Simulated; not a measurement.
# Electron–phonon scattering in ordered AlRh, part 2 of 4

Each step names its level of theory.

So far. Step 2 (Rough relaxation): The largest force is now zero by symmetry and the largest stress component 0.23 GPa.

The structure was built from a prototype and need not be the compound's stable phase.

**3. Relaxation**

Level of this step: DFT LDA, scalar-relativistic, plane waves, PAW.

The structure is brought to rest under this functional.

File input.yaml:

```yaml
crystal:
  lattice:
    - [2.947540929, 0.0, 0.0]
    - [0.0, 2.947540929, 0.0]
    - [0.0, 0.0, 2.9509032082]
  atoms:
    - { symbol: Al, position: [0.0, 0.0, 0.0] }
    - { symbol: Rh, position: [0.5, 0.5, 0.5] }
kpoints:
  mp_grid: { grid: [10, 10, 10] }
hamiltonian:
  xc: lda
scf:
  occupations: { method: gaussian, width: 0.1 }
output:
  forces: true
  stress: true
  eigenvalues: true
  write_density: true
  write_potential: true
  elf: true
  volumetric_format: npy
relax:
  adjacent_minimum: "off"
  f_tol: 0.005
  max_steps: 80
  cell: { stress_tol: 0.05 }
```

Command:

```bash
$ dft run input.yaml --threads 4 --pin off --max-ram 8192MiB --backend cpu --events-out ev --progress --plain --runs-dir out
```

Numbers of over 12 decimals in the logs are rounded to 6 here.

The log of the run:

```text
[the first part of the log is left out]
  E_xc         = -263.186193
  E_vxc        = -311.669830  (∫ρ·V_xc dr)
  E_paw        = -3908.326780  (= ΣΔE_a)
  E_vpaw       = -279.866249  (= ΣTr[D̂ρ^β])
  E_aug_tail   = 0.000770  (compensation charges beyond the density's cutoff)
  E_ewald      = -2264.372122
  E_core_change = 0.678199  (= ΣΔE_core)
  E_smearing   = -0.001975  (= −TS)
  E_closure    = -0.000000  (closes the sum)
  Σ components = -6793.753808   (vs F -6793.753808, Δ=0.00e0)
[...]
--- Stress (GPa, compression-positive) ---
        0.000177      -0.000000      -0.000000
       -0.000000       0.000177      -0.000000
       -0.000000      -0.000000      -0.001308
  P = ⅓ Tr σ = -0.0003 GPa (-0.003 kbar)
--- Band table (eV; the first three rows and the last of 126) ---
[...]
--- Relaxed structure (3 steps of the walk, 3 accepted, 1 SCFs on fresh bases) ---
[...]
cell:  # Å, volume = 25.6330 Å³
    - [2.948485, 0, 0]
    - [0, 2.948485, 0]
    - [0, 0, 2.948506]
  atoms:
    - { symbol: Al, position: [0, 0, 0] }
    - { symbol: Rh, position: [0.5, 0.5, 0.500000] }
```

Wall time 2.4 s (4 threads of Arm Neoverse V2, shared host); peak memory 0.34 GiB; 8.4 s of CPU time.

Little changed from the start: no atom moved by 0.005 Å and no cell edge by 0.1 %.

This step gave:

- pressure: -3.18e-4 GPa

Electrostatic potential energy in the ac plane at fractional y = 0.000, with atoms of Al within 0.2 Å of it. With pseudopotentials it is smooth inside the atoms' cores, unlike the true potential.

Ten even steps from '0' (-2 eV) to '9' (18 eV):
```
763015899851036
430036899863003
000258999985200
113578999987531
556889999998865
888999999999988
999999999999999
999999999999999
888999999999988
556889999998865
113578999987531
000258999985200
430036899863003
763015899851036
874015899851047
```
Columns run along a (2.9 Å; values clipped at the 3rd and 97th percentile), rows up along c (2.9 Å). Atoms in or near the plane, at fractional coordinates: Al at (0.00, 0.00).

ELF in the ac plane at fractional y = 0.000, with atoms of Al within 0.2 Å of it. It is the smooth field of the valence electrons, not physical close to the nuclei.

Values, 15 rows by 15 columns:
```
0.08 0.04 0.01 0.09 0.29 0.41 0.42 0.40 0.40 0.42 0.41 0.29 0.09 0.01 0.04
0.01 0.01 0.05 0.21 0.40 0.45 0.43 0.40 0.40 0.43 0.45 0.40 0.21 0.05 0.01
0.06 0.09 0.21 0.38 0.47 0.46 0.42 0.39 0.39 0.42 0.46 0.47 0.38 0.21 0.09
0.25 0.29 0.40 0.47 0.48 0.44 0.40 0.37 0.37 0.40 0.44 0.48 0.47 0.40 0.29
0.39 0.41 0.45 0.46 0.44 0.41 0.37 0.35 0.35 0.37 0.41 0.44 0.46 0.45 0.41
0.41 0.42 0.43 0.42 0.40 0.37 0.35 0.34 0.34 0.35 0.37 0.40 0.42 0.43 0.42
0.40 0.40 0.40 0.39 0.37 0.35 0.34 0.32 0.32 0.34 0.35 0.37 0.39 0.40 0.40
0.40 0.40 0.40 0.39 0.37 0.35 0.34 0.32 0.32 0.34 0.35 0.37 0.39 0.40 0.40
0.41 0.42 0.43 0.42 0.40 0.37 0.35 0.34 0.34 0.35 0.37 0.40 0.42 0.43 0.42
0.39 0.41 0.45 0.46 0.44 0.41 0.37 0.35 0.35 0.37 0.41 0.44 0.46 0.45 0.41
0.25 0.29 0.40 0.47 0.48 0.44 0.40 0.37 0.37 0.40 0.44 0.48 0.47 0.40 0.29
0.06 0.09 0.21 0.38 0.47 0.46 0.42 0.39 0.39 0.42 0.46 0.47 0.38 0.21 0.09
0.01 0.01 0.05 0.21 0.40 0.45 0.43 0.40 0.40 0.43 0.45 0.40 0.21 0.05 0.01
0.08 0.04 0.01 0.09 0.29 0.41 0.42 0.40 0.40 0.42 0.41 0.29 0.09 0.01 0.04
0.12 0.08 0.01 0.06 0.25 0.39 0.41 0.40 0.40 0.41 0.39 0.25 0.06 0.01 0.08
```
Columns run along a (2.9 Å), rows up along c (2.9 Å). Atoms in or near the plane, at fractional coordinates: Al at (0.00, 0.00).

Valence density in the ac plane at fractional y = 0.000, with atoms of Al within 0.2 Å of it. It is the smooth field of the valence electrons, not physical close to the nuclei.

Values in e/Å³, 15 rows by 15 columns:
```
0.06 0.07 0.09 0.14 0.21 0.23 0.22 0.21 0.21 0.22 0.23 0.21 0.14 0.09 0.07
0.08 0.09 0.12 0.18 0.23 0.24 0.23 0.22 0.22 0.23 0.24 0.23 0.18 0.12 0.09
0.13 0.14 0.18 0.23 0.25 0.25 0.24 0.23 0.23 0.24 0.25 0.25 0.23 0.18 0.14
0.20 0.21 0.23 0.25 0.26 0.26 0.25 0.25 0.25 0.25 0.26 0.26 0.25 0.23 0.21
0.22 0.23 0.24 0.25 0.26 0.26 0.27 0.27 0.27 0.27 0.26 0.26 0.25 0.24 0.23
0.22 0.22 0.23 0.24 0.25 0.27 0.28 0.29 0.29 0.28 0.27 0.25 0.24 0.23 0.22
0.21 0.21 0.22 0.23 0.25 0.27 0.29 0.29 0.29 0.29 0.27 0.25 0.23 0.22 0.21
0.21 0.21 0.22 0.23 0.25 0.27 0.29 0.29 0.29 0.29 0.27 0.25 0.23 0.22 0.21
0.22 0.22 0.23 0.24 0.25 0.27 0.28 0.29 0.29 0.28 0.27 0.25 0.24 0.23 0.22
0.22 0.23 0.24 0.25 0.26 0.26 0.27 0.27 0.27 0.27 0.26 0.26 0.25 0.24 0.23
0.20 0.21 0.23 0.25 0.26 0.26 0.25 0.25 0.25 0.25 0.26 0.26 0.25 0.23 0.21
0.13 0.14 0.18 0.23 0.25 0.25 0.24 0.23 0.23 0.24 0.25 0.25 0.23 0.18 0.14
0.08 0.09 0.12 0.18 0.23 0.24 0.23 0.22 0.22 0.23 0.24 0.23 0.18 0.12 0.09
0.06 0.07 0.09 0.14 0.21 0.23 0.22 0.21 0.21 0.22 0.23 0.21 0.14 0.09 0.07
0.06 0.06 0.08 0.13 0.20 0.22 0.22 0.21 0.21 0.22 0.22 0.20 0.13 0.08 0.06
```
Columns run along a (2.9 Å), rows up along c (2.9 Å). Atoms in or near the plane, at fractional coordinates: Al at (0.00, 0.00).

The largest force is now zero by symmetry and the largest stress component 0.0013 GPa.

**4. Relaxing tightly for phonons**

No force is left; the cell is relaxed once more with another smearing and tight thresholds.

File input.yaml:

```yaml
crystal:
  lattice:
    - [2.9484849837, 0.0, 0.0]
    - [0.0, 2.9484849837, 0.0]
    - [0.0, 0.0, 2.9485057479]
  atoms:
    - { symbol: Al, position: [0.0, 0.0, 0.0] }
    - { symbol: Rh, position: [0.5, 0.5, 0.5] }
kpoints:
  mp_grid: { grid: [10, 10, 10] }
hamiltonian:
  xc: lda
scf:
  occupations: { method: methfessel_paxton, width: 0.2 }
output:
  forces: true
  stress: true
  eigenvalues: true
relax:
  adjacent_minimum: "off"
  f_tol: 0.001
  max_steps: 60
  cell: { stress_tol: 0.01 }
```

The log of the run:

```text
[the first part of the log is left out]
  E_xc         = -263.190243
  E_vxc        = -311.675016  (∫ρ·V_xc dr)
  E_paw        = -3908.325281  (= ΣΔE_a)
  E_vpaw       = -279.863714  (= ΣTr[D̂ρ^β])
  E_aug_tail   = 0.000770  (compensation charges beyond the density's cutoff)
  E_ewald      = -2264.503585
  E_core_change = 0.678199  (= ΣΔE_core)
  E_smearing   = 0.002419  (= −TS)
  E_closure    = -0.000000  (closes the sum)
  Σ components = -6793.752011   (vs F -6793.752011, Δ=0.00e0)
[...]
--- Stress (GPa, compression-positive) ---
        0.003847       0.000000       0.000000
        0.000000       0.003847       0.000000
        0.000000       0.000000       0.004222
  P = ⅓ Tr σ = 0.0040 GPa (0.040 kbar)
--- Band table (eV; the first three rows and the last of 126) ---
[...]
--- Relaxed structure (2 steps of the walk, 2 accepted, 1 SCFs on fresh bases) ---
[...]
cell:  # Å, volume = 25.6286 Å³
    - [2.948323, 0.0, 0.0]
    - [0.0, 2.948323, 0.0]
    - [0.0, 0.0, 2.948317]
  atoms:
    - { symbol: Al, position: [0.0, 0, 0.0] }
    - { symbol: Rh, position: [0.5, 0.5, 0.5] }
```

Run time: 1.6 s. Hardware: 4 threads; peak memory 0.34 GiB; 5.5 s of CPU time.

Little changed from the start: no atom moved by 0.005 Å and no cell edge by 0.1 %.

Numbers from this step:

```yaml
pressure: 0.003972 GPa
volume_per_atom: 12.81 Å³
```

The largest force is now zero by symmetry and the largest stress component 0.0042 GPa, small enough for phonons.

**5. Phonons by linear response: q 2×2×2, k 6×6×6**

Before any scattering is computed, the phonons show whether the structure is a minimum.

File input.yaml:

```yaml
crystal:
  lattice:
    - [2.9483225585, 0.0, 0.0]
    - [0.0, 2.9483225585, 0.0]
    - [0.0, 0.0, 2.9483170858]
  atoms:
    - { symbol: Al, position: [0.0, 0.0, 0.0] }
    - { symbol: Rh, position: [0.5, 0.5, 0.5] }
kpoints:
  mp_grid: { grid: [6, 6, 6] }
hamiltonian:
  xc: lda
scf:
  occupations: { method: methfessel_paxton, width: 0.2 }
output:
  eigenvalues: true
phonons:
  method: dfpt
  qmesh: [2, 2, 2]
  temperatures: { t_max: 1000, t_step: 50 }
  qpath:
    path:
      - [[0.0, 0.0, 0.0], [0.0, 0.50000031, 0.0], [0.50000031, 0.50000031, 0.0], [0.0, 0.0, 0.0], [0.50000031, 0.50000031, 0.49999938], [0.0, 0.50000031, 0.0]]
      - [[0.50000031, 0.50000031, 0.49999938], [0.50000031, 0.50000031, 0.0]]
    npoints: 10
```

The log of the run:

```text
Warning: crystal.lattice, of which some number shows no typed digit to judge by, misses the space group found at crystal.symmetry.tolerance 1.0e-5 by more than rounding, which is why this is a warning: the operation that it misses by the most changes a squared length by the fraction 3.71e-6, and from 1e-6 on that is taken for a strain and not for rounding. The run uses the lattice that is a stretch of the typed one,  [...]
[...]
Crystal: 2 atoms, lattice volume = 25.629 Å³
Basis set: ecut = 420 eV, 485 PW (Γ), exchange–correlation on 40×40×40 points (8 copies of the dense FFT grid, shifted against one another)
Bands: 14, of which v1, the nominal top of the filled ones, is band 10 counted from 1 (9 counted from 0)
Symmetry: 48 space group operations
k-points: 20 of 216
[...]
SCF iter   1: F=—  HF=-6793.748848 eV  |F-HF|=—  |Δ(HF+E_count)|=         —  Δρ=7.81e-3  dr2=1.13e-2  ethr=1.77e-3  ⟨swp⟩=4.4  Hψ=1367  notcnv=0
[...]
SCF iter   7: F=-6793.746591 eV  HF=-6793.746591 eV  |F-HF|=0.00e0  |Δ(HF+E_count)|=  9.09e-12  S|Δr|=    0.00e0  Δρ=5.57e-8  dr2=5.66e-13  ethr=1.00e-12  ⟨swp⟩=5.5  Hψ=1137  notcnv=0
SCF 1 converged in 7 iterations: F = -6793.746591 eV  dr2 = 5.66e-13
[...]
SCF iter   1: F=—  HF=-6793.746596 eV  |F-HF|=—  |Δ(HF+E_count)|=         —  Δρ=2.01e-7  dr2=5.23e-12  ethr=1.83e-8  ⟨swp⟩=3.0  Hψ=2175  notcnv=0
eigensolver tolerance schedule: the retry pair's looser diagonalisation over-reported the residual by 700648.14 of it (diagonalisation noise at an unbounded share of the residual, at the tolerance the schedule requests for it); recorded, not acted on — ethr = c·dr2/N_el stays at c = 1.0e-1
[...]
SCF iter   2: F=—  HF=-6793.746591 eV  |F-HF|=—  |Δ(HF+E_count)|=   5.12e-6  S|Δr|=    0.00e0  Δρ=9.95e-8  dr2=2.22e-12  ethr=1.00e-12  ⟨swp⟩=6.0  Hψ=1278  notcnv=0
SCF iter   3: F=-6793.746591 eV  HF=-6793.746591 eV  |F-HF|=1.82e-12  |Δ(HF+E_count)|=  1.82e-12  S|Δr|=    0.00e0  Δρ=6.24e-8  dr2=7.96e-13  ethr=1.00e-12  ⟨swp⟩=1.0  Hψ=643  notcnv=0
SCF 2 converged in 3 iterations: F = -6793.746591 eV  dr2 = 7.96e-13
phonons: the bands overlap, so this run is a metal and interpolates without the dipole-dipole term. If the crystal is really an insulator or semiconductor, its LO-TO splitting is missing
NSCF: frozen V_eff on 20 k-points
[...]
DFPT response loops at q = (0, 0, 0) (fractional): preconditioner auto → Kerker (q_TF=auto, 2.618 Å⁻¹) (partly filled bands, converged f_vac=0.000); β = 1.00, the filter's whole step (`scf.mixing.beta` (0.50) is not read by the response loops under this deck's `scf.mixing.preconditioner`; to damp them name `kerker` or `kerker_dos`, under which they read `scf.mixing.beta`, and type it under 1.00, their step now; both keys bind the ground state too); Broyden in place of MSR1
[...]
SCF converged after 7 iterations
Stability not checked: this state was not tested for a lower state beside it, because cold or Methfessel-Paxton smearing, or corrected tetrahedra, fill the levels in a way that the test cannot read (fill_not_monotonic; see scf.lower_state_search)
Free energy (F): -6793.746591 eV
[...]
Internal energy: -6793.750391 eV  (E = F + TS)
E sigma→0 (E₀):  -6793.747541 eV
Entropy (-TS):   0.003800 eV (1.900 meV/atom)
Fermi energy:    17.553672 eV
[...]
--- Band table (eV; the first three rows and the last of 20) ---
  k-point 0: bands = [... 6 lower, 12.2496, 15.6879, 15.6879, 15.6879, 22.5369, 22.5369, 22.5369, 27.1560]
  k-point 1: bands = [... 6 lower, 12.4132, 15.2056, 15.2056, 15.7426, 20.4126, 23.4468, 23.4468, 26.2819]
  k-point 2: bands = [... 6 lower, 12.7713, 14.4348, 14.4348, 15.8548, 18.2270, 24.7621, 25.4992, 25.4992]
  k-point 19: bands = [... 6 lower, 11.3434, 16.9845, 16.9845, 19.2614, 20.2835, 20.2835, 20.2835, 24.4112]
--- Phonons (Γ-DFPT): 2 representative perturbations + reference (Σ response iterations 6) ---
  ASR residual: 6.087e-5 → 0.000e0 eV/Å²; symmetrization residual: 3.942e-6 eV/Å²
  ASR residual per site (eV/Å²): 4.76e-6 6.09e-5
  Γ frequencies (cm⁻¹): 0.00 0.00 0.00 294.72 294.72 294.72
--- Phonons (arbitrary-q DFPT): 4 irreducible q on the 2×2×2 mesh ---
  q = [0.0000, 0.0000, 0.0000] (star 1, of the zone-centre solve; hermiticity 1.15e-6, symmetrization 6.74e-13): -0.00 -0.00 0.00 294.72 294.72 294.72
  q = [0.0000, 0.0000, -0.5000] (star 3, 4 solved perturbations in 208 linear systems a pass and spin channel, the states on 64 of 216 k-point pairs; hermiticity 8.24e-8, symmetrization 4.12e-8): 140.41 140.41 225.01 285.26 285.26 396.94
[...]
q = [-0.5000, -0.5000, -0.5000] (star 1, 2 solved perturbations on 40 of 216 k-point pairs; hermiticity 3.44e-9, symmetrization 1.72e-9): 195.68 195.68 195.68 339.08 339.08 339.08
  sum rule: each row above includes the acoustic sum rule's correction from the zone centre's row sums; it moved no ω² by more than (0.40 cm⁻¹)²
  mesh force constants: q→R imaginary residual 1.76e-17; ASR residual 6.087e-5 → 0.000e0 eV/Å²; symmetrization residual 7.994e-15 eV/Å²
  interpolated dispersion: 62 rows × 6 modes
  density of states and harmonic sums: on the 22×22×22 q-mesh, interpolated from the force constants of a 2×2×2 supercell (no non-analytic term)
  largest difference from the sums on the solved wave vectors: F 6.37e-2 eV, S 9.60e-5 and C_V 3.23e-5 eV/K
  zero-point energy: 0.089514 eV/cell   skipped modes (ω ≤ 0): 3   left out of the sums: 4.70e-5 of the cell's modes: C_V's classical limit lies that fraction below 3 k_B per atom; for a crystal, a wire or a layer, F and S can be off by more, and a phonons.interpolated_qmesh denser along its periods is the remedy for the sampling
```

Elapsed: 4.7 s, on 4 threads; peak memory 0.39 GiB.

Numbers from this step:

```
zero point energy                                                              : 0.08951 eV/cell
share of imaginary modes in the plain interpolation between solved wavevectors : 0
highest frequency, solved or plainly interpolated                              : 396.9 cm⁻¹
Debye temperature (second moment)                                              : 475 K
```

Solved on the 2×2×2 mesh alone; all other wavevectors are interpolated. The phonon branches at the labelled points (cm⁻¹):

| point | branch 1 | branch 2 | branch 3 | branch 4 | branch 5 | branch 6 |
| --- | --- | --- | --- | --- | --- | --- |
| Γ | 0 | 0 | 0 | 295 | 295 | 295 |
| halfway | 97 | 97 | 165 | 291 | 291 | 347 |
| X | 140 | 140 | 225 | 285 | 285 | 397 |
| halfway | 148 | 164 | 191 | 275 | 324 | 370 |
| M | 155 | 170 | 170 | 264 | 349 | 349 |
| halfway | 123 | 136 | 184 | 284 | 320 | 344 |
| Γ | 0 | 0 | 0 | 295 | 295 | 295 |
| halfway | 156 | 156 | 174 | 317 | 326 | 326 |
| R | 196 | 196 | 196 | 339 | 339 | 339 |
| halfway | 158 | 180 | 185 | 304 | 323 | 356 |
| X | 140 | 140 | 225 | 285 | 285 | 397 |
| jump to R | 196 | 196 | 196 | 339 | 339 | 339 |
| halfway | 177 | 184 | 184 | 304 | 344 | 344 |
| M | 155 | 170 | 170 | 264 | 349 | 349 |

The phonon branches as a text plot (rows in cm⁻¹):

```
    389 |      ****                                    ***
    372 |     *    *                                 **
    356 |    *      *********                      **          **
    339 |   *       ***  **  **            ********       *****
    322 |  *               *** *     *******      ****     **
    306 | *       **          **** **  *           ** **     *
    289 |*********           **********              *****
    273 |         ***** *****                                 ***
    256 |              *
    240 |
    223 |      ***                                      **
    207 |     *   **                                   *
    190 |    *      *     ****             ************   ****
    174 |           ******    *        *****      ****       ****
    157 |   *     ***********        ** *           ****      ***
    141 |      *****      **** *       *              ****
    124 |     *              **
    107 |  * *                *     ***
     91 |   *                  **
     74 | *                         *
     58 |  *                    ** *
     41 |**                      * *
     25 |*                       *
      8 |                         *
         Γ      X      M          Γ            R        X|R     M
```

Lowest modes at the softest wavevector of the mesh. Modes at q = (0.500, 0.000, 0.000), with each element's share of the kinetic energy:

| mode | frequency (cm⁻¹) | Al % | Rh % |
| --- | --- | --- | --- |
| 1 | 140.4 | 0 | 100 |
| 2 | 140.4 | 0 | 100 |
| 3 | 225.0 | 0 | 100 |
| 4 | 285.3 | 100 | 0 |
| 5 | 285.3 | 100 | 0 |
| 6 | 396.9 | 100 | 0 |

Displacements in mode 2 (140.4 cm⁻¹), the largest set to 1, in the home cell:
```
Al1  0.00  0.00  0.00
Rh2  0.00 -0.14  1.00
```

Displacements in mode 4 (285.3 cm⁻¹), the largest set to 1, in the home cell:
```
Al1  0.00  1.00 -0.85
Rh2  0.00  0.00  0.00
```

Among the solved wavevectors the lowest mode, translations apart, is 140 cm⁻¹, so these are real on this k mesh.

[end of part 2 of 4]

[Logs are printed without paths, hosts, clocks, repeated set-up lines and the standing remarks that a program may print on its own settings, such as how far it seeks lower states.]

[Hosts, paths, dates, database ids (printed as entryN), source tags and the programs' standing remarks are cut or masked in the printed files.]
